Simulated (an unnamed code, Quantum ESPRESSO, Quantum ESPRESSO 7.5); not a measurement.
**Screening and band shifts of Ti2NCl2 MXene, 1 layer**

How does Ti2NCl2 MXene, 1 layer respond to a gate-like field without added charge?

Program: Quantum ESPRESSO 7.5. Level of theory: plane-wave DFT, vdW-DF-cx, GBRV ultrasoft pseudopotentials made under PBE (geometry and cross-check by the unnamed code with PAW datasets; geometry under PBE). Results are calculated unless marked as measured.

## Step 1: Starting point

The cell holds 5 atoms: 2 Cl, 2 Ti and 1 N. Its edges and angles: a = 3.029 Å, b = 3.029 Å, c = 22.851 Å, α = 90.0°, β = 90.0°, γ = 120.0°. It derives from Ti2NCl2. Vacuum lies along c.

This run has no spin polarisation although its electron count is odd. A spin-polarised state was not tried and may lie lower.

## Step 2: Relaxation with the unnamed code

A relaxation in the unnamed code fixes the structure of this slab for the runs on it.

The input, input.yaml:

```yaml
crystal:
  lattice:
    - [3.02874, 0.0, 0.0]
    - [-1.51437, 2.6229657815, 0.0]
    - [0.0, 0.0, 22.850666233]
  atoms:
    - { symbol: Cl, position: [0.3333333333, 0.6666666667, 0.3719804015] }
    - { symbol: Ti, position: [0.6666666667, 0.3333333333, 0.4477013012] }
    - { symbol: "N", position: [0.0, 0.0, 0.5] }
    - { symbol: Ti, position: [0.3333333333, 0.6666666667, 0.5522986988] }
    - { symbol: Cl, position: [0.6666666667, 0.3333333333, 0.6280195985] }
kpoints:
  mp_grid: { grid: [12, 12, 1] }
hamiltonian:
  xc: pbe
scf:
  occupations: { method: fermi_dirac, width: 0.05 }
  convergence: { dr2_threshold: 1.0e-08 }
efield:
  axis: 3
  dipole_correction: true
  ramp_position: 0.97
  ramp_width: 0.04
relax:
  f_tol: 0.01
  cell: { fix: [c, alpha, beta] }
output:
  write_potential: true
  write_density: true
  volumetric_format: npy
```

Run with:

```
dft run input.yaml --threads 4 --pin off --max-ram 8192MiB --backend cpu --events-out ev --progress --plain --runs-dir out
```

Numbers of over 12 decimals in the logs are rounded to 6 here.

Output:

```text
Warning: relax.cell: scf.convergence.dr2_threshold = 1e-8 eV is looser than the 5e-10 eV advised for a relaxation that steers and ends on the stress (1e-10 eV for each atom of the cell: 5). What an SCF threshold leaves in a stress goes as its square root, and in the free energy as the threshold itself, and one threshold admits the most on a small cell: [figures from the program's tests cut] Set scf.convergence.dr2_threshold to 5e-10 eV or tighter. The threshold is an SCF's pass mark: one that does not reach it within its budget of iterations ends unconverged, or closes short of it on a stop that the run arms, and scf.convergence.dr2_threshold's page says what that costs each kind of run
Engine: dft, aarch64-unknown-linux-gnu
Pseudopotentials: kind: paw
Pseudopotential: Cl, paw, valence charge 7, recommended cutoff 420 eV (normal), Cl.paw
Pseudopotential: Ti, paw, valence charge 12, recommended cutoff 420 eV (normal), Ti.paw
Pseudopotential: N, paw, valence charge 5, recommended cutoff 420 eV (normal), N.paw
Functional definition: PBE
  parameter kappa = 0.804
  parameter beta = 0.066725
  exchange = pbe_x(kappa = kappa, mu = beta*pi^2/3)
  correlation = pbe_c(beta = beta)
Crystal: 5 atoms, lattice volume = 181.532 Å³
Basis set: ecut = 420 eV, 3509 PW (Γ), exchange–correlation on 48×48×320 points (8 copies of the dense FFT grid, shifted against one another)
Bands: 27, of which v1, the nominal top of the filled ones, is band 22 counted from 1 (21 counted from 0)
Symmetry: 6 space group operations
k-points: 19 of 144 (time reversal used)
Non-local potential: Cl, projectors of the file, l = 0: 2, l = 1: 2, l = 2: 2
Non-local potential: Ti, projectors of the file, l = 0: 3, l = 1: 2, l = 2: 3, l = 3: 1
Non-local potential: N, projectors of the file, l = 0: 2, l = 1: 2, l = 2: 1
PAW form: soft (Blöchl's): semilocal exchange-correlation on the pseudo side does not see the compensation charge
PAW one-centre angular grid: Cl, 110 points (default); XC on 64 Gauss nodes
PAW one-centre angular grid: Ti, 590 points (default); XC on 64 Gauss nodes
PAW one-centre angular grid: N, 110 points (default); XC on 64 Gauss nodes
Initial density: superposition of atomic densities (neutral atoms: chi_scale 0, normalization atom), corrected by the library's trained network
Initial wavefunctions: pseudopotential atomic-orbital guess
Functional: x = pbe(κ = 0.804, μ = 0.219515), c = pbe(β = 0.066725)
SCF iter   1: F=—  HF=-7549.971202 eV  |F-HF|=—  |Δ(HF+E_count)|=         —  Δρ=3.94e-3  dr2=2.22e-1  ethr=1.77e-3  p=0.000 e·Å  D=1.09e-4 V/Å  ΔV_dip=-0.00 eV  dr2_dipole=5.82e-7  V_vac-E_F(+/−)=4.81/4.81 eV  ⟨swp⟩=8.2  Hψ=2672  notcnv=0
efield: sawtooth ramp at fractional position 0.9700 (set: `efield.ramp_position`, or a place that a band, a saddle search or an elastic batch's reference lends), width 0.0400; the density the first Hamiltonian is built on has a dipole p = 0.000 e·Å; the dipole correction subtracts the counter field D = 1.09e-4 V/Å, which shifts the + side's vacuum level by -0.00 eV against the − side's; the planar-averaged density in the ramp window peaks in size at 1.8e-5 e/Å³
preconditioner: auto → LDOS  [metal: Δε(μ)=0.052 eV  Ē_g=8.764 eV  σ=0.050 eV  W_gap=0.24  n_scr=14 (ndim 8)  ℏωp=14.3 eV  f_vac=0.604  D(μ)=1.94/eV (n_scr^D=10)  β→1.0]
SCF iter   2: F=—  HF=-7549.963723 eV  |F-HF|=—  |Δ(HF+E_count)|=   7.48e-3  Δρ=5.34e-3  dr2=1.39e-1  ethr=5.17e-4  p=-0.000 e·Å  D=-5.59e-5 V/Å  ΔV_dip=0.00 eV  dr2_dipole=3.35e-7  V_vac-E_F(+/−)=3.60/3.60 eV  ⟨swp⟩=2.8  Hψ=977  notcnv=0  defer=1
SCF iter   3: F=—  HF=-7549.938201 eV  |F-HF|=—  |Δ(HF+E_count)|=   2.55e-2  Δρ=7.85e-4  dr2=1.48e-3  ethr=3.22e-4  p=0.000 e·Å  D=1.21e-5 V/Å  ΔV_dip=-0.00 eV  dr2_dipole=7.44e-10  V_vac-E_F(+/−)=3.91/3.91 eV  ⟨swp⟩=2.0  Hψ=815  notcnv=0  defer=1
SCF iter   4: F=—  HF=-7549.938065 eV  |F-HF|=—  |Δ(HF+E_count)|=   1.35e-4  Δρ=4.41e-4  dr2=3.94e-4  ethr=3.45e-6  p=0.000 e·Å  D=9.21e-6 V/Å  ΔV_dip=-0.00 eV  dr2_dipole=5.98e-9  V_vac-E_F(+/−)=3.92/3.92 eV  ⟨swp⟩=3.2  Hψ=978  notcnv=0  defer=1
SCF iter   5: F=—  HF=-7549.938040 eV  |F-HF|=—  |Δ(HF+E_count)|=   2.53e-5  Δρ=1.18e-4  dr2=2.65e-5  ethr=9.16e-7  p=0.000 e·Å  D=4.84e-6 V/Å  ΔV_dip=-0.00 eV  dr2_dipole=7.14e-10  V_vac-E_F(+/−)=3.90/3.90 eV  ⟨swp⟩=2.0  Hψ=723  notcnv=0  defer=1
SCF iter   6: F=—  HF=-7549.938062 eV  |F-HF|=—  |Δ(HF+E_count)|=   2.22e-5  Δρ=2.55e-5  dr2=5.64e-7  ethr=6.17e-8  p=0.000 e·Å  D=2.72e-6 V/Å  ΔV_dip=-0.00 eV  dr2_dipole=2.22e-11  V_vac-E_F(+/−)=3.90/3.90 eV  ⟨swp⟩=2.2  Hψ=769  notcnv=0  defer=1
SCF iter   7: F=—  HF=-7549.938102 eV  |F-HF|=—  |Δ(HF+E_count)|=   4.02e-5  Δρ=5.43e-6  dr2=3.31e-8  ethr=1.31e-9  p=0.000 e·Å  D=2.13e-6 V/Å  ΔV_dip=-0.00 eV  dr2_dipole=2.15e-12  V_vac-E_F(+/−)=3.90/3.90 eV  ⟨swp⟩=2.3  Hψ=927  notcnv=0  defer=1
SCF iter   8: F=-7549.938103 eV  HF=-7549.938103 eV  |F-HF|=1.03e-8  |Δ(HF+E_count)|=   2.03e-7  Δρ=1.09e-6  dr2=1.51e-9  ethr=2.33e-11  p=0.000 e·Å  D=1.91e-6 V/Å  ΔV_dip=-0.00 eV  dr2_dipole=1.57e-12  V_vac-E_F(+/−)=3.90/3.90 eV  ⟨swp⟩=10.1  Hψ=3793  notcnv=0
SCF 1 converged in 8 iterations: F = -7549.938103 eV  dr2 = 1.51e-9
  greatest PAW one-centre occupation: 0.999 electrons in one spin orbital (limit 2), on the Ti atom at site 1 (counted from 0), in its partial waves of l = 0
relax step   1: F+E_penalty+E_count = -7549.93810260 eV  Δ(F+E_penalty+E_count) = +0.000e0 eV  max|allowed force component| = 1.615e0 eV/Å  Δτ_max = 0.0000 Å  P = +2.549 GPa  Ω = 181.532 Å³  fix = [c, alpha, beta]  reactions: c -2.956 GPa  (8 SCF iters, accepted)
Crystal: 5 atoms, lattice volume = 199.925 Å³
Basis set: ecut = 420 eV, 3941 PW (Γ), exchange–correlation on 48×48×320 points (8 copies of the dense FFT grid, shifted against one another)
Initial density: handed on by an earlier stage of this run
Initial wavefunctions: those handed on with the density
iter 1 solved again at ethr=2.34e-4 eV; its pass at ethr=3.10e-3 eV (dr2=1.01e-1 eV) is discarded
SCF iter   1: F=—  HF=-7550.545809 eV  |F-HF|=—  |Δ(HF+E_count)|=         —  Δρ=9.57e-3  dr2=1.02e-1  ethr=2.34e-4  p=-0.000 e·Å  D=-3.63e-6 V/Å  ΔV_dip=0.00 eV  dr2_dipole=3.87e-10  V_vac-E_F(+/−)=3.87/3.87 eV  ⟨swp⟩=1.9  Hψ=3952  notcnv=0
[...]
relax step   3: F+E_penalty+E_count = -7550.57259374 eV  Δ(F+E_penalty+E_count) = -3.321e-2 eV  max|allowed force component| = 3.028e-1 eV/Å  Δτ_max = 0.0647 Å  P = +0.271 GPa  Ω = 207.092 Å³  energy of the carried Pulay correction = -8.015e-3 eV  fix = [c, alpha, beta]  reactions: c +0.654 GPa  (8 SCF iters, accepted)
[...]
relax step   4: F+E_penalty+E_count = -7550.57504754 eV  Δ(F+E_penalty+E_count) = -2.454e-3 eV  max|allowed force component| = 1.297e-1 eV/Å  Δτ_max = 0.0358 Å  P = -0.539 GPa  Ω = 207.569 Å³  energy of the carried Pulay correction = -8.155e-3 eV  fix = [c, alpha, beta]  reactions: c -0.615 GPa  (7 SCF iters, accepted)
[...]
relax step   5: F+E_penalty+E_count = -7550.57932676 eV  Δ(F+E_penalty+E_count) = -4.279e-3 eV  max|allowed force component| = 1.134e-2 eV/Å  Δτ_max = 0.0128 Å  P = -0.028 GPa  Ω = 206.382 Å³  energy of the carried Pulay correction = -7.807e-3 eV  fix = [c, alpha, beta]  reactions: c -0.059 GPa  (7 SCF iters, accepted)
[...]
relax step   6: F+E_penalty+E_count = -7550.57934735 eV  Δ(F+E_penalty+E_count) = -2.059e-5 eV  max|allowed force component| = 4.485e-3 eV/Å  Δτ_max = 0.0006 Å  P = -0.020 GPa  Ω = 206.329 Å³  energy of the carried Pulay correction = -7.792e-3 eV  fix = [c, alpha, beta]  reactions: c -0.061 GPa  (4 SCF iters, accepted)
[...]
relax step   7: F+E_penalty+E_count = -7550.59709001 eV  Δ(F+E_penalty+E_count) = -1.774e-2 eV  max|allowed force component| = 4.000e-3 eV/Å  Δτ_max = 0.0000 Å  P = +0.105 GPa  Ω = 206.329 Å³  fix = [c, alpha, beta]  reactions: c -0.008 GPa  stress off target by 1.62e-1 GPa on what of the cell is left free  SCF on the basis re-selected at this cell (its energy is not comparable with the rows above)  (6 SCF iters)
[...]
relax step   8: F+E_penalty+E_count = -7550.59724546 eV  Δ(F+E_penalty+E_count) = -1.555e-4 eV  max|allowed force component| = 5.472e-4 eV/Å  Δτ_max = 0.0029 Å  P = +0.005 GPa  Ω = 206.970 Å³  energy of the carried Pulay correction = -1.901e-4 eV  fix = [c, alpha, beta]  reactions: c -0.002 GPa  (5 SCF iters, accepted)
iter 1 solved again at ethr=2.05e-6 eV; its pass at ethr=3.10e-3 eV (dr2=8.82e-4 eV) is discarded
SCF iter   1: F=—  HF=-7550.597193 eV  |F-HF|=—  |Δ(HF+E_count)|=         —  Δρ=3.23e-5  dr2=1.07e-7  ethr=2.05e-6  p=-0.000 e·Å  D=-8.96e-7 V/Å  ΔV_dip=0.00 eV  dr2_dipole=4.58e-13  V_vac-E_F(+/−)=4.34/4.34 eV  ⟨swp⟩=3.6  Hψ=3970  notcnv=0
efield: sawtooth ramp at fractional position 0.9700 (set: `efield.ramp_position`, or a place that a band, a saddle search or an elastic batch's reference lends), width 0.0400; the density the first Hamiltonian is built on has a dipole p = -0.000 e·Å; the dipole correction subtracts the counter field D = -8.96e-7 V/Å, which shifts the + side's vacuum level by +0.00 eV against the − side's; the planar-averaged density in the ramp window peaks in size at 2.6e-6 e/Å³
eigensolver tolerance schedule: the retry pair's looser diagonalisation over-reported the residual by 8223.39 of it (diagonalisation noise at an unbounded share of the residual, at the tolerance the schedule requests for it); recorded, not acted on — ethr = c·dr2/N_el stays at c = 1.0e-1
preconditioner: auto → LDOS  [metal: Δε(μ)=0.016 eV  Ē_g=8.725 eV  σ=0.050 eV  W_gap=0.08  n_scr=14 (ndim 8)  ℏωp=13.4 eV  f_vac=0.626  D(μ)=2.31/eV (n_scr^D=10)  β→1.0]
SCF iter   2: F=—  HF=-7550.597437 eV  |F-HF|=—  |Δ(HF+E_count)|=   2.45e-4  Δρ=7.98e-6  dr2=1.76e-7  ethr=2.49e-10  p=-0.000 e·Å  D=-4.77e-7 V/Å  ΔV_dip=0.00 eV  dr2_dipole=1.07e-12  V_vac-E_F(+/−)=4.34/4.34 eV  ⟨swp⟩=4.1  Hψ=1568  notcnv=0
SCF iter   3: F=-7550.597437 eV  HF=-7550.597437 eV  |F-HF|=2.52e-9  |Δ(HF+E_count)|=   2.82e-8  Δρ=1.61e-6  dr2=4.11e-9  ethr=2.33e-11  p=-0.000 e·Å  D=-8.59e-7 V/Å  ΔV_dip=0.00 eV  dr2_dipole=9.36e-16  V_vac-E_F(+/−)=4.34/4.34 eV  ⟨swp⟩=11.3  Hψ=4629  notcnv=0
SCF 9 converged in 3 iterations: F = -7550.597437 eV  dr2 = 4.11e-9
relax step   9: F+E_penalty+E_count = -7550.59743715 eV  Δ(F+E_penalty+E_count) = -1.917e-4 eV  max|allowed force component| = 5.612e-4 eV/Å  Δτ_max = 0.0000 Å  P = +0.004 GPa  Ω = 206.970 Å³  fix = [c, alpha, beta]  reactions: c -0.003 GPa  stress off target by 8.11e-3 GPa on what of the cell is left free  SCF on the basis re-selected at this cell (its energy is not comparable with the rows above)  (3 SCF iters)
basis re-selected at this cell: Δ(F+E_penalty+E_count) = -1.917e-4 eV, ΔP = -0.000 GPa vs the last step (what re-selecting the basis moved, of the pressure what is left beyond the Pulay correction that the steps carried, after the strain that the cell walked since its last selection, with what the two solves' SCF thresholds leave and, on support functions, any second-order correction that the steps lacked; it is no m [...]
SCF converged after 3 iterations
Free energy (F): -7550.597437 eV
Harris-Foulkes:  -7550.597437 eV  (|F-HF|=2.52e-9)
Internal energy: -7550.579817 eV  (E = F + TS)
E sigma→0 (E₀):  -7550.588627 eV
Entropy (-TS):   -0.017620 eV (-3.524 meV/atom)
Fermi energy:    1.312936 eV
Dipole field:    D = -0.000001 V/Å  (p = -0.000001 e·Å, saw-weighted, corrected)
Work function:   Φ+ = 4.3400 eV   Φ− = 4.3400 eV
Levels:          The Fermi level and band energies are counted from a zero that moves with the ramp; work functions are not
--- Per-component energies (eV) ---
  E_band       = -777.645142
  E_kinetic    = 1002.755487
  E_local      = -39860.557094  (includes V_loc(G=0)·N_el)
  E_nonlocal   = 117.585763
  E_hartree    = 19442.530531
  E_xc         = -472.351799
  E_vxc        = -568.677166  (∫ρ·V_xc dr)
  E_paw        = -3540.599499  (= ΣΔE_a)
  E_vpaw       = -353.807986  (= ΣTr[D̂ρ^β])
  E_aug_tail   = 0.000462  (compensation charges beyond the density's cutoff)
  E_efield     = 0.000000  (sawtooth field / dipole correction)
  E_vefield    = 0.000008  (∫n·V_field dr)
  E_ewald      = 15760.056332
  E_smearing   = -0.017620  (= −TS)
  E_closure    = 0.000000  (closes the sum)
  Σ components = -7550.597437   (vs F -7550.597437, Δ=0.00e0)
--- Forces (eV/Å), atoms counted from 1 ---
  atom   1  Cl     0.00000000     0.00000000     0.00046675
  atom   2  Ti    -0.00000000    -0.00000000     0.00056117
  atom   3  N     -0.00000000    -0.00000000    -0.00000035
  atom   4  Ti     0.00000000     0.00000000    -0.00056070
  atom   5  Cl    -0.00000000    -0.00000000    -0.00046690
  max |Σ_I F_I| component: 3.12e-8 eV/Å
--- Stress (GPa, compression-positive) ---
        0.008108       0.000000      -0.000000
        0.000000       0.008108       0.000000
       -0.000000       0.000000      -0.003004
  P = ⅓ Tr σ = 0.0044 GPa (0.044 kbar)
--- Band table (eV; the first three rows and the last of 19) ---
  k-point 0: bands = [... 18 lower, -1.6359, -1.6359, 0.5671, 0.5671, 1.7682, 2.4805, 2.6686, 2.6686, ... 1 higher]
  k-point 1: bands = [... 18 lower, -2.0551, -1.7711, 0.4909, 0.6984, 1.7642, 2.3598, 2.6843, 2.8121, ... 1 higher]
  k-point 2: bands = [... 18 lower, -2.3930, -2.0614, 0.2078, 1.0127, 1.7526, 2.2906, 2.7235, 2.8492, ... 1 higher]
  k-point 18: bands = [... 18 lower, -3.8551, -3.1106, 1.2457, 1.2457, 1.3094, 3.0777, 3.0777, 3.1743, ... 1 higher]
--- Relaxed structure (7 steps of the walk, 7 accepted, 2 SCFs on fresh bases) ---
  F+E_penalty+E_count = -7550.59743715 eV   max|allowed force component| = 5.612e-4 eV/Å   (the final SCF, on the basis selected at the relaxed cell)
  cell:  # Å, volume = 206.9700 Å³
    - [3.233992, 7.595848227608145e-18, 0]
    - [-1.616996, 2.800719, 0]
    - [0, 0, 22.850666233]
  atoms:
    - { symbol: Cl, position: [0.333333, 0.666667, 0.381890] }
    - { symbol: Ti, position: [0.666667, 0.333333, 0.455506] }
    - { symbol: N, position: [0, 0, 0.500000] }
    - { symbol: Ti, position: [0.333333, 0.666667, 0.544494] }
    - { symbol: Cl, position: [0.666667, 0.333333, 0.618110] }
```

It took 28 s on 4 threads of Arm Neoverse V1, shared host; peak memory 0.59 GiB.

The steps of the relaxation:

```csv
step,energy less that of the first step (eV),largest force component (eV/Å),pressure (GPa),volume (Å³)
1,0.0000,1.6149,2.55,181.53
2,-0.6013,0.4085,0.77,199.92
3,-0.6345,0.3028,0.27,207.09
4,-0.6369,0.1297,-0.54,207.57
5,-0.6412,0.0113,-0.03,206.38
6,-0.6412,0.0045,-0.02,206.33
7*,-0.6590,0.0040,0.11,206.33
8,-0.6591,0.0005,0.00,206.97
9*,-0.6593,0.0006,0.00,206.97
```

Relaxation steps marked * repeat the geometry before them on a plane-wave basis chosen anew for their cell, so energy and pressure can jump there.

Forces are held to the 6 operations that the run works with; a distortion that breaks them can't arise in this run.

| cell as run | before | after | change |
| --- | --- | --- | --- |
| a (Å) | 3.029 | 3.234 | +6.8 % |
| b (Å) | 3.029 | 3.234 | +6.8 % |

The atoms that moved most (Å, along periodic axes as changes of fractional coordinates times the final cell, across vacuum about the mean position):

| atom | dx | dy | dz | length |
| --- | --- | --- | --- | --- |
| Cl5 | 0.000 | 0.000 | -0.226 | 0.226 |
| Cl1 | 0.000 | 0.000 | 0.226 | 0.226 |
| Ti2 | 0.000 | 0.000 | 0.178 | 0.178 |
| Ti4 | 0.000 | 0.000 | -0.178 | 0.178 |

Final coordinates:

```xyz
5
Lattice="3.2340 0.0000 0.0000 -1.6170 2.8007 0.0000 0.0000 0.0000 22.8507" Properties=species:S:1:pos:R:3
Cl    0.0000    1.8671    8.7265
Ti    1.6170    0.9336   10.4086
N     0.0000    0.0000   11.4253
Ti    0.0000    1.8671   12.4421
Cl    1.6170    0.9336   14.1242
```

Numbers from this step:

* free energy: -7550.5974 eV
* energy at zero smearing: -7550.5886 eV
* smearing term TS: 0.01762 eV
* Fermi energy: 1.313 eV
* symmetry operations: 6
* work function of the upper face: 4.340 eV
* work function of the lower face: 4.340 eV
* dipole along the normal: -9.36e-7 e·Å

(Part 1 of 7 ends here.)

[Logs are printed without paths, hosts, clocks, repeated set-up lines and the standing remarks that a program may print on its own settings, such as how far it seeks lower states.]

[Hosts, paths, dates, database ids (printed as entryN), source tags and the programs' standing remarks are cut or masked in the printed files.]

[Maps of the electrostatic potential energy from the unnamed code leave out the sawtooth potential of an applied field or a dipole correction, so their vacuum need not be flat; planar profiles and work functions include it.]
